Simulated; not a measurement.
# I(V) of Li(100) + 1 ML Cl (hollow) / vacuum / Li(100), part 2 of 2

Does a monolayer on one electrode make the current depend on the sign of the bias? Case: Li(100) + 1 ML Cl (hollow) / vacuum / Li(100).

unnamed code; plane-wave DFT, PBE, PAW files; relaxation of a short slab with its outermost layers held (the session's first sound run).

So far. Step 2 (Relaxation of a short slab): The largest force component on a free atom ends at 0.0031 eV/Å, under the tolerance of 0.03, after 5 steps.

## Step 3: The bias sweep

Bulk layers are now laid under and over the relaxed middle, so that the leads repeat exactly. The density is solved on a 6×6 mesh with one point along the slab's normal, since vacuum closes the cell; the transmission takes a finer 12×12 mesh, because tunnelling weighs small parts of the zone. The current is taken at 300 K, and the energy step of 0.036 eV resolves that Fermi function; the density is filled with the wider smearing of 0.1 eV, which the coarser mesh needs. The outer part of each lead acts as a reservoir. Both signs of the bias are run because the two electrodes differ.

This step: plane-wave DFT, PBE, PAW files; density and current solved under bias between two reservoirs (Landauer), middle relaxed in a short slab, bulk layers laid on.

System of this step: Li(100) + 1 ML Cl (hollow) / vacuum / Li(100). The cell holds 28 atoms: 27 Li and 1 Cl. Its edges and angles: a = 3.510 Å, b = 3.510 Å, c = 63.114 Å, α = 90.0°, β = 90.0°, γ = 90.0°. It derives from Li. Regions: left lead, 15 atoms (14 Li and 1 Cl); right lead, 13 atoms (13 Li). Vacuum lies along c.

input.yaml reads:

```yaml
crystal:
  lattice:
    - [3.51, 0.0, 0.0]
    - [0.0, 3.51, 0.0]
    - [0.0, 0.0, 63.1139810546]
  atoms:
    - { symbol: Li, position: [0.5, 0.5, 0.1109104494] }
    - { symbol: Li, position: [0.0, 0.0, 0.1387172835] }
    - { symbol: Li, position: [0.5, 0.5, 0.1665241175] }
    - { symbol: Li, position: [0.0, 0.0, 0.1943309516] }
    - { symbol: Li, position: [0.5, 0.5, 0.2221377857] }
    - { symbol: Li, position: [0.0, 0.0, 0.2499446198] }
    - { symbol: Li, position: [0.5, 0.5, 0.2777514539] }
    - { symbol: Li, position: [0.0, 0.0, 0.305558288] }
    - { symbol: Li, position: [0.5, 0.5, 0.3333651221] }
    - { symbol: Li, position: [0.0, 0.0, 0.3611719562] }
    - { symbol: Li, position: [0.5, 0.5, 0.3889787903] }
    - { symbol: Li, position: [0.0, 0.0, 0.4167856244] }
    - { symbol: Li, position: [0.5, 0.5, 0.445142311] }
    - { symbol: Li, position: [0.0, 0.0, 0.4788161575] }
    - { symbol: Cl, position: [0.5, 0.5, 0.4834766117] }
    - { symbol: Li, position: [0.0, 0.0, 0.5552623711] }
    - { symbol: Li, position: [0.5, 0.5, 0.5832143756] }
    - { symbol: Li, position: [0.0, 0.0, 0.6110212097] }
    - { symbol: Li, position: [0.5, 0.5, 0.6388280438] }
    - { symbol: Li, position: [0.0, 0.0, 0.6666348779] }
    - { symbol: Li, position: [0.5, 0.5, 0.694441712] }
    - { symbol: Li, position: [0.0, 0.0, 0.7222485461] }
    - { symbol: Li, position: [0.5, 0.5, 0.7500553802] }
    - { symbol: Li, position: [0.0, 0.0, 0.7778622143] }
    - { symbol: Li, position: [0.5, 0.5, 0.8056690484] }
    - { symbol: Li, position: [0.0, 0.0, 0.8334758825] }
    - { symbol: Li, position: [0.5, 0.5, 0.8612827165] }
    - { symbol: Li, position: [0.0, 0.0, 0.8890895506] }
kpoints:
  mp_grid: { grid: [6, 6, 1] }
hamiltonian:
  xc: pbe
scf:
  occupations: { method: fermi_dirac, width: 0.1 }
  max_iter: 80
output:
  current_voltage:
    leads: [[4, 6], [22, 24]]
    bias: [0.5, -0.5, 1.0, -1.0]
    kmesh: [12, 12]
    de: 0.036
    electrode_ends: [14, 15]
  write_potential: true
  write_density: true
  volumetric_format: npy
  elf: true
```

Command:

```console
> dft run input.yaml --threads 8 --pin off --max-ram 14336MiB --backend cpu --events-out ev --progress --plain --runs-dir out
```

Numbers of over 12 decimals in the logs are rounded to 6 here.

The log of the run:

```text
[...]
Crystal: 28 atoms, lattice volume = 777.571 Å³
Basis set: ecut = 420 eV, 15175 PW (Γ)
Bands: 72, of which v1, the nominal top of the filled ones, is band 44 counted from 1 (43 counted from 0)
Symmetry: 8 space group operations
[...]
k-points: 10 of 36
[...]
SCF iter   1: F=—  HF=-6608.714695 eV  |F-HF|=—  |Δ(HF+E_count)|=         —  Δρ=3.22e-3  dr2=5.05e1  ethr=1.77e-3  ⟨swp⟩=13.9  Hψ=5027  notcnv=0  defer=50
[...]
SCF iter   8: F=-6608.535516 eV  HF=-6608.535516 eV  |F-HF|=1.09e-8  |Δ(HF+E_count)|=   6.53e-8  Δρ=8.39e-7  dr2=2.31e-8  ethr=1.14e-10  ⟨swp⟩=10.6  Hψ=1846  notcnv=0
the search or the solves at the SCF's close may have found levels that the self-consistency loop had missed (the run counts none). By its estimate they hold under 1e-12 electrons; where the run keeps them, the occupations were computed again with them
SCF 1 converged in 8 iterations: F = -6608.535516 eV  dr2 = 2.31e-8
[...]
bias +0 V, iteration  1: dr2 1.15e-3 eV, mean Fermi level 0.1942 eV
bias +0 V, iteration  2: dr2 9.06e-5 eV, mean Fermi level 0.1967 eV
bias +0 V, iteration  3: dr2 5.42e-6 eV, mean Fermi level 0.1971 eV
bias +0 V, iteration  4: dr2 1.15e-6 eV, mean Fermi level 0.1974 eV
bias +0 V, iteration  5: dr2 1.78e-7 eV, mean Fermi level 0.1975 eV
bias +0 V, iteration  6: dr2 6.77e-9 eV, mean Fermi level 0.1975 eV
bias +0.5 V, iteration  1: dr2 1.45e2 eV, mean Fermi level 0.1972 eV
bias +0.5 V, iteration  2: dr2 6.34e0 eV, mean Fermi level 0.1929 eV
bias +0.5 V, iteration  3: dr2 1.61e-1 eV, mean Fermi level 0.1961 eV
bias +0.5 V, iteration  4: dr2 6.10e-4 eV, mean Fermi level 0.1963 eV
bias +0.5 V, iteration  5: dr2 2.05e-5 eV, mean Fermi level 0.1963 eV
bias +0.5 V, iteration  6: dr2 1.57e-5 eV, mean Fermi level 0.1963 eV
bias +0.5 V, iteration  7: dr2 1.28e-6 eV, mean Fermi level 0.1964 eV
bias +0.5 V, iteration  8: dr2 4.24e-7 eV, mean Fermi level 0.1964 eV
bias +0.5 V, iteration  9: dr2 9.45e-8 eV, mean Fermi level 0.1964 eV
bias -0.5 V, iteration  1: dr2 5.19e-4 eV, mean Fermi level 0.1976 eV
bias -0.5 V, iteration  2: dr2 2.22e-5 eV, mean Fermi level 0.1982 eV
bias -0.5 V, iteration  3: dr2 8.65e-7 eV, mean Fermi level 0.1981 eV
bias -0.5 V, iteration  4: dr2 2.28e-7 eV, mean Fermi level 0.1980 eV
bias -0.5 V, iteration  5: dr2 2.73e-8 eV, mean Fermi level 0.1980 eV
bias +1 V, iteration  1: dr2 2.45e-3 eV, mean Fermi level 0.1958 eV
bias +1 V, iteration  2: dr2 2.69e-4 eV, mean Fermi level 0.1945 eV
bias +1 V, iteration  3: dr2 4.70e-5 eV, mean Fermi level 0.1945 eV
bias +1 V, iteration  4: dr2 5.60e-6 eV, mean Fermi level 0.1944 eV
bias +1 V, iteration  5: dr2 1.32e-6 eV, mean Fermi level 0.1943 eV
bias +1 V, iteration  6: dr2 1.54e-7 eV, mean Fermi level 0.1943 eV
bias +1 V, iteration  7: dr2 2.21e-8 eV, mean Fermi level 0.1943 eV
bias -1 V, iteration  1: dr2 5.08e-3 eV, mean Fermi level 0.1985 eV
bias -1 V, iteration  2: dr2 2.05e-4 eV, mean Fermi level 0.1980 eV
bias -1 V, iteration  3: dr2 1.61e-5 eV, mean Fermi level 0.1976 eV
bias -1 V, iteration  4: dr2 6.22e-6 eV, mean Fermi level 0.1975 eV
bias -1 V, iteration  5: dr2 3.74e-7 eV, mean Fermi level 0.1973 eV
bias -1 V, iteration  6: dr2 4.20e-8 eV, mean Fermi level 0.1973 eV
transmission: 102 of 952 steps passed
transmission: 196 of 952 steps passed
[...]
transmission: 952 of 952 steps passed
[...]
SCF converged after 8 iterations
Free energy (F): -6608.535516 eV
[...]
Internal energy: -6608.100135 eV  (E = F + TS)
E sigma→0 (E₀):  -6608.317826 eV
Entropy (-TS):   -0.435381 eV (-15.549 meV/atom)
Fermi energy:    0.195411 eV
[...]
--- Band table (eV; the first three rows and the last of 10) ---
  k-point 0: bands = [... 40 lower, -2.0579, -1.5975, -1.5381, -1.0125, -0.9304, -0.3854, -0.2595, 0.2652, ... 24 higher]
  k-point 1: bands = [... 40 lower, -1.8064, -1.3437, -1.2914, -0.7607, -0.6906, -0.1362, -0.0292, 0.5095, ... 24 higher]
  k-point 2: bands = [... 40 lower, -1.0751, -0.6132, -0.5976, -0.0732, -0.0609, 0.4683, 0.4801, 0.9281, ... 24 higher]
  k-point 9: bands = [... 40 lower, 1.0085, 1.0148, 1.0148, 1.4224, 1.4224, 1.4289, 1.4289, 1.9349, ... 24 higher]
--- Current–voltage curve ---
  leads      : [4, 6] from 7.00 to 26.31 and [22, 24] from 35.04 to 56.11 Å, reservoirs outside 19.29 and 42.71
  electrodes : end at 30.51 and 35.04 Å
  density    : 122 bands, filled at a thermal energy of 1.000e-1 eV; current at 300 K
  bias (V)   current (A)   every other point   every other energy   edges, levels   drop (V)   electrons moved   misfit (meV)   iterations
        +0      0.0000e0            0.0000e0             0.0000e0        0.0000e0     +0.000            0.00e0           26.4   6
      +0.5     8.9970e-7           8.9019e-7            8.9943e-7      4.2354e-11     +0.494           1.10e-2           25.5   9
      -0.5    -8.9489e-7          -8.5652e-7           -8.9492e-7      2.0858e-11     -0.494          -1.08e-2           27.2   5
        +1     1.7062e-6           1.7066e-6            1.7063e-6      3.3079e-11     +0.988           2.22e-2           24.4   7
        -1    -1.6843e-6          -1.6584e-6           -1.6843e-6      5.1502e-11     -0.987          -2.13e-2           27.3   6
  At 0 V the conductance is 1.8282e-6 S, 1.4839e13 S/m².
```

Elapsed: 11 min, on 8 threads of Arm Neoverse N1, shared host; peak memory 3.7 GiB; 70 min of CPU time.

In the SCF lines HF is the Harris–Foulkes energy and dr2 the Hartree energy of the density residual, in eV; the loop may stop once dr2 is under the threshold and the program's other checks hold. Hψ counts applications of the Hamiltonian.

Numbers from this step:

| Property | Result |
| --- | --- |
| free energy | -6608.5355 eV |
| energy at zero smearing | -6608.3178 eV |
| Fermi energy | 0.1954 eV |
| conductance at 0 V | 1.48e13 S/m² |
| conductance at 0 V per cell | 0.02360 G₀ |
| current at 0.5 V | 9.00e-7 A |
| voltage drop at 0.5 V | 0.4936 V |
| current at -0.5 V | -8.95e-7 A |
| voltage drop at -0.5 V | -0.4936 V |
| current at 1 V | 1.71e-6 A |
| voltage drop at 1 V | 0.9880 V |
| current at -1 V | -1.68e-6 A |
| voltage drop at -1 V | -0.9874 V |
| cell area | 12.32 Å² |
| I/V at the lowest positive bias, per cell | 0.02322 G₀ |

Cell area 12.320 Å². The current through one cell, I by bias:

| bias (V) | current through one cell, I (μA) |
| --- | --- |
| -1.000 | -1.68 |
| -0.500 | -0.895 |
| 0.000 | 0 |
| 0.500 | 0.900 |
| 1.000 | 1.71 |

Curves for up to five of the biases; the window between the two Fermi levels is ±V/2. The transmission per spin, zone mean by energy, zero at the mean Fermi level; read off at these points:

| energy (eV) | 0 V | 0.5 V | -0.5 V | 1 V | -1 V |
| --- | --- | --- | --- | --- | --- |
| -0.792 | - | - | - | 0.00985 | 0.00752 |
| -0.720 | - | - | - | 0.0106 | 0.00812 |
| -0.648 | - | - | - | 0.0114 | 0.00890 |
| -0.612 | - | - | - | 0.0117 | 0.00924 |
| -0.540 | - | 0.0134 | 0.00962 | 0.0100 | 0.00954 |
| -0.468 | - | 0.0140 | 0.0128 | 0.0148 | 0.00983 |
| -0.396 | - | 0.0150 | 0.0140 | 0.0152 | 0.0131 |
| -0.360 | - | 0.0150 | 0.0144 | 0.0140 | 0.0129 |
| -0.288 | 0.0168 | 0.0170 | 0.0163 | 0.0180 | 0.0128 |
| -0.216 | 0.0180 | 0.0185 | 0.0181 | 0.0186 | 0.0169 |
| -0.144 | 0.0199 | 0.0199 | 0.0196 | 0.0196 | 0.0181 |
| -0.108 | 0.0208 | 0.0205 | 0.0202 | 0.0204 | 0.0180 |
| -0.036 | 0.0226 | 0.0221 | 0.0228 | 0.0213 | 0.0203 |
| 0.000 | 0.0235 | 0.0228 | 0.0231 | 0.0224 | 0.0202 |
| 0.036 | 0.0246 | 0.0238 | 0.0240 | 0.0227 | 0.0219 |
| 0.108 | 0.0265 | 0.0257 | 0.0258 | 0.0238 | 0.0231 |
| 0.144 | 0.0269 | 0.0268 | 0.0266 | 0.0244 | 0.0239 |
| 0.216 | 0.0284 | 0.0325 | 0.0282 | 0.0257 | 0.0259 |
| 0.288 | 0.0317 | 0.0302 | 0.0296 | 0.0270 | 0.0278 |
| 0.360 | - | 0.0299 | 0.0309 | 0.0285 | 0.0300 |
| 0.396 | - | 0.0308 | 0.0317 | 0.0292 | 0.0322 |
| 0.468 | - | 0.0323 | 0.0338 | 0.0306 | 0.0350 |
| 0.540 | - | 0.0344 | 0.0361 | 0.0319 | 0.0377 |
| 0.612 | - | - | - | 0.0328 | 0.0394 |
| 0.648 | - | - | - | 0.0334 | 0.0402 |
| 0.720 | - | - | - | 0.0344 | 0.0413 |
| 0.792 | - | - | - | 0.0355 | 0.0434 |

Open channels of the leads at 0 V, zone mean against energy, zero at the Fermi level:

| energy (eV) | channels left | channels right |
| --- | --- | --- |
| -0.288 | 1.03 | 1.03 |
| -0.252 | 1.03 | 1.03 |
| -0.216 | 1.09 | 1.06 |
| -0.180 | 1.12 | 1.12 |
| -0.144 | 1.12 | 1.17 |
| -0.108 | 1.17 | 1.17 |
| -0.072 | 1.17 | 1.17 |
| -0.036 | 1.17 | 1.17 |
| 0.000 | 1.20 | 1.23 |
| 0.036 | 1.23 | 1.23 |
| 0.072 | 1.23 | 1.17 |
| 0.108 | 1.23 | 1.23 |
| 0.144 | 1.28 | 1.26 |
| 0.180 | 1.28 | 1.28 |
| 0.216 | 1.23 | 1.23 |
| 0.252 | 1.34 | 1.34 |
| 0.288 | 1.34 | 1.34 |

The Hartree potential energy less that at 0 V, planar mean by z:

| z (Å) | 0.5 V (eV) | -0.5 V (eV) | 1 V (eV) | -1 V (eV) |
| --- | --- | --- | --- | --- |
| 0 | -0.00278 | -0.00225 | -0.00385 | -0.00315 |
| 5 | 0.234 | -0.237 | 0.469 | -0.474 |
| 10 | 0.250 | -0.249 | 0.498 | -0.501 |
| 15 | 0.247 | -0.248 | 0.493 | -0.498 |
| 20 | 0.245 | -0.245 | 0.489 | -0.491 |
| 25 | 0.249 | -0.250 | 0.498 | -0.500 |
| 30 | 0.157 | -0.151 | 0.319 | -0.295 |
| 35 | -0.265 | 0.263 | -0.532 | 0.523 |
| 40 | -0.249 | 0.249 | -0.500 | 0.497 |
| 45 | -0.244 | 0.248 | -0.490 | 0.494 |
| 50 | -0.251 | 0.250 | -0.502 | 0.498 |
| 55 | -0.249 | 0.249 | -0.501 | 0.497 |
| 60 | -0.155 | 0.153 | -0.310 | 0.307 |

Electrostatic potential energy in the ca plane at fractional y = 0.500, with atoms of Li and Cl within 0.2 Å of it. With pseudopotentials it is smooth inside the atoms' cores, unlike the true potential.

Values in eV, 5 rows by 16 columns, each cell a mean:
```
  3   2   1   2   3   2   1   1   0   3   3   3   3   2   1   2
  2  -1 -12   0   2  -8  -7  -8 -25   0   3   3   3   1 -12  -1
  2  -4 -29  -2   2 -19 -17 -16 -36  -4   3   3   3  -1 -29  -4
  3   1  -6   1   3  -4  -3  -4 -16   1   3   3   3   1  -6   1
  3   3   2   3   3   2   2   2   1   3   3   3   2   3   2   3
```
Columns run along c (16.0 Å, from fractional 0.35 to 0.61 of the cell; values clipped at the 3rd and 97th percentile), rows up along a (3.5 Å). Atoms in or near the plane, at fractional coordinates: Li at (0.39, 0.50), Li at (0.45, 0.50), Cl at (0.48, 0.50), Li at (0.58, 0.50).

Valence density in the ca plane at fractional y = 0.500, with atoms of Li and Cl within 0.2 Å of it. It is the smooth field of the valence electrons, not physical close to the nuclei.

Values in e/Å³, 5 rows by 16 columns, each cell a mean:
```
0.0 0.1 0.1 0.0 0.1 0.0 0.0 0.1 0.2 0.0 0.0 0.0 0.0 0.1 0.1 0.0
0.0 0.1 0.7 0.1 0.1 0.4 0.4 0.6 1.3 0.3 0.0 0.0 0.0 0.0 0.7 0.1
0.0 0.1 3.9 0.1 0.1 2.3 1.8 0.9 1.1 0.4 0.0 0.0 0.0 0.1 3.8 0.2
0.0 0.1 0.2 0.0 0.1 0.1 0.1 0.4 0.9 0.2 0.0 0.0 0.0 0.0 0.2 0.1
0.0 0.1 0.1 0.0 0.1 0.0 0.0 0.1 0.1 0.0 0.0 0.0 0.0 0.1 0.1 0.0
```
Columns run along c (16.0 Å, from fractional 0.35 to 0.61 of the cell), rows up along a (3.5 Å). Atoms in or near the plane, at fractional coordinates: Li at (0.39, 0.50), Li at (0.45, 0.50), Cl at (0.48, 0.50), Li at (0.58, 0.50).

ELF in the ca plane at fractional y = 0.500, with atoms of Li and Cl within 0.2 Å of it. It is the smooth field of the valence electrons, not physical close to the nuclei.

Ten even steps from '0' (0.08 × 1e-1) to '9' (9.86 × 1e-1), each cell a mean:
```
66666666655667765210112221000014677777655566
66664212355666421002467775200014677776311256
56641010035664001004788887510003567762000025
35530497114652069506886688620003566640189304
35520699214651189606874488730003566640399403
45530153015652035205887888620003567651045104
56653000145665200003688887410013567764100136
66666544555666653101245543100014677776544456
66666666665667776310000000000014677777666666
```
Columns run along c (16.0 Å, from fractional 0.35 to 0.61 of the cell), rows up along a (3.5 Å). Atoms in or near the plane, at fractional coordinates: Li at (0.39, 0.50), Li at (0.45, 0.50), Cl at (0.48, 0.50), Li at (0.58, 0.50).

The biased cycles converged, and the potential of a lead differs from one period to the next by at most 27 meV, within some hundredths of an eV as wanted.

By hand: at 1 V the transmission averages 0.0221 per spin between −V/2 and V/2, so I ≈ G0 T V = 7.748×10⁻⁵ S × 0.0221 × 1 V = 1.7e-6 A, against 1.7e-6 A from the program's sum.

## Step 4: Differences of the sweep

This step: plane-wave DFT, PBE, PAW files; density and current solved under bias between two reservoirs (Landauer), differences of the sweep.

The dI/dV by differences by bias:

| bias (V) | dI/dV by differences (G0 a cell) |
| --- | --- |
| -0.750 | 0.0204 |
| -0.250 | 0.0231 |
| 0.250 | 0.0232 |
| 0.750 | 0.0208 |

Rectification, by row:

| \|V\| (V) | I(+V) / \|I(-V)\| |
| --- | --- |
| 0.5 | 1.005 |
| 1 | 1.013 |

## Step 5: What came out

```json
{"conductance at 0 V": "1.5e13 S/m²", "current density at -1 V": "-1.37e13 A/m²", "current density at -0.5 V": "-7.26e12 A/m²", "current density at 0.5 V": "7.30e12 A/m²", "current density at 1 V": "1.38e13 A/m²", "voltage drop at 1 V": "0.988 V"}
```

**Reading.** The junction passes 1.4e13 A/m² at 1 V and has a conductance of 1.5e13 S/m² at 0 V. With 0.024 G0 per surface cell the junction is in the tunnelling regime. 98.8 % of the bias falls between the cuts in the two leads at 1 V, the rest at the reservoirs. From 0.5 to 1 V in size, I/V changes by a factor of 0.95 on the positive branch (near linear) and 0.94 on the negative one (near linear). At ±1 V the two directions differ by 1.3 % (2.9 % on the half mesh), too little to show a rectification. On every other k-point the current differs by up to 4.3 % (at -0.5 V), a sign, though no proof, that the mesh serves. After relaxation the Cl layer stands 0.29 Å over the lower face and 4.5 Å under the upper one. A full monolayer in a 1×1 cell is an idealisation; many of these adsorbates order at lower coverage.

[Logs are printed without paths, hosts, clocks, repeated set-up lines and the standing remarks that a program may print on its own settings, such as how far it seeks lower states.]

[Hosts, paths, dates, database ids (printed as entryN), source tags and the programs' standing remarks are cut or masked in the printed files.]
